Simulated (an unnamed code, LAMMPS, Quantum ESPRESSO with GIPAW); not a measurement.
# Si4Al4H10O19: which units give the 17O lines?

The model is a hydrous aluminosilicate glass of 37 atoms, Si4Al4H10O19, relaxed by DFT. Its 17O parameters were calculated by GIPAW (PBE, shifts against liquid water), field gradients by PAW.

Simulated spectrum: 17O fast MAS, 14.1 T (81.4 MHz), central transition to second order, lines broadened by 8 ppm; rigid lattice, with dipolar and J couplings and satellite transitions left out.

δ (ppm), intensity and a bar:
```
     93.4       0.00 
     86.1       0.00 
     78.8       0.00 
     71.5       0.01 
     64.2       0.01 
     56.9       0.05 #
     49.6       0.31 #########
     42.3       0.54 ################
     35.0       0.83 #########################
     27.7       0.92 ############################
     20.3       0.98 #############################
     16.1       1.00 ##############################
     13.0       0.98 ##############################
      5.7       0.82 #########################
     -1.6       0.64 ###################
     -8.9       0.58 #################
    -16.2       0.53 ################
    -23.5       0.48 ##############
    -30.8       0.42 #############
    -38.1       0.33 ##########
    -45.4       0.27 ########
    -52.7       0.21 ######
    -60.0       0.16 #####
    -67.3       0.12 ####
    -74.6       0.09 ###
    -81.9       0.07 ##
    -89.2       0.05 #
    -96.5       0.02 #
   -103.8       0.01 
   -111.1       0.01 
   -118.4       0.00 
   -125.7       0.00 
   -133.0       0.00 
   -140.3       0.00 
   -147.6       0.00 
   -154.9       0.00 
   -161.6       0.00
```

Well-separated maxima, weaker and overlapping ones left out (ppm: height): 16.1: 1.00.

```tsv
line	δ_iso (ppm)	span on the shift scale (ppm)	|C_Q| (MHz)	η_Q
1	57.7	46.3	5.71	0.32
2	55.5	45.8	4.17	0.14
3	54.5	48.1	4.69	0.84
4	54.2	56.8	4.74	0.14
5	49.2	82.6	7.05	0.95
6	48.3	55.9	4.88	0.31
7	43.7	42.9	4.67	0.11
8	42.2	41.5	6.03	0.86
9	40.8	40.1	7.39	0.66
10	40.4	51.2	4.92	0.38
11	38.9	52.2	4.90	0.39
12	34.6	45.3	7.28	0.69
13	34.0	58.6	7.06	0.63
14	28.6	47.9	7.01	0.85
15	27.7	48.2	5.20	0.44
16	24.9	61.4	3.69	0.36
17	18.1	35.2	7.72	0.50
18	16.4	37.3	5.47	0.82
19	8.7	17.8	6.47	0.92
```

Which structural unit stands behind each line?

In the model: bridging Si-O-Si: lines 1, 3; bridging Al-O-Si: lines 2, 4, 6, 7, 10, 11; bridging Al-OH-Si: lines 5, 9; Si-OH: lines 8, 12, 13, 14; bridging Al-OH-Al: lines 15, 18, 19; bridging Al-O-Al: line 16; Al-OH: line 17. Some classes lie closer than the error of the calculation, or overlap, so these parameters alone don't settle every line.

```tsv
atom	surroundings	mean bond (Å)	bridge angle (°)	δ_iso (ppm)
O26	bridging Si-O-Si	1.642	128	57.7
O35	bridging Al-O-Si	1.671	144	55.5
O22	bridging Si-O-Si	1.663	125	54.5
O29	bridging Al-O-Si	1.679	161	54.2
O30	bridging Al-OH-Si	1.858	130	49.2
O21	bridging Al-O-Si	1.670	158	48.3
O19	bridging Al-O-Si	1.662	143	43.7
O32	Si-OH	1.655	-	42.2
O23	bridging Al-OH-Si	1.807	130	40.8
O20	bridging Al-O-Si	1.671	151	40.4
O28	bridging Al-O-Si	1.691	154	38.9
O36	Si-OH	1.661	-	34.6
O34	Si-OH	1.687	-	34.0
O25	Si-OH	1.659	-	28.6
O37	bridging Al-OH-Al	1.823	146	27.7
O27	bridging Al-O-Al	1.735	145	24.9
O24	Al-OH	1.737	-	18.1
O33	bridging Al-OH-Al	1.806	122	16.4
O31	bridging Al-OH-Al	1.820	116	8.7
```

Al-O-Si bridges have a mean P_Q of 4.8 MHz and Si-O-Si bridges 5.5 MHz. The shares of structural units belong to this one small cell, cooled at 10 K/ps, and are not those of a real glass. The protons were placed by hand on the quenched network, so some sit on bridging oxygens, where a real glass might have hydrolysed the bridge. In tests on four oxide crystals this set-up gave field gradients 4 to 9 % above those of a second PAW code at oxygen, and 6 % below at Al in corundum. The k mesh (2×2×2, shifted) is coarse and was not converged for this cell. The reference line of 17O has a scatter of 5.0 ppm.

Measured cost of this study's runs, whether or not they are used above (PBE, Al4Si4H10O19, 37 atoms, k-mesh 2×2×2), on shared hosts:

| program | run | cutoff | hardware | wall time |
| --- | --- | --- | --- | --- |
| unnamed code | SCF and fields at the nuclei | 420 eV | 4 threads of Arm Neoverse V1 | 13 s |

Each time is that of one step. Some steps read the files of earlier runs, which need not all be listed here.

[Logs are printed without paths, hosts, clocks, repeated set-up lines and the standing remarks that a program may print on its own settings, such as how far it seeks lower states.]

[Hosts, paths, dates, database ids (printed as entryN), source tags and the programs' standing remarks are cut or masked in the printed files.]

[Where a shifted k mesh is named, it is that of the shielding runs; field gradients and relaxations by the unnamed code can have run on the unshifted mesh.]

[This study's Quantum ESPRESSO runs used a patched development version (8.0dev).]
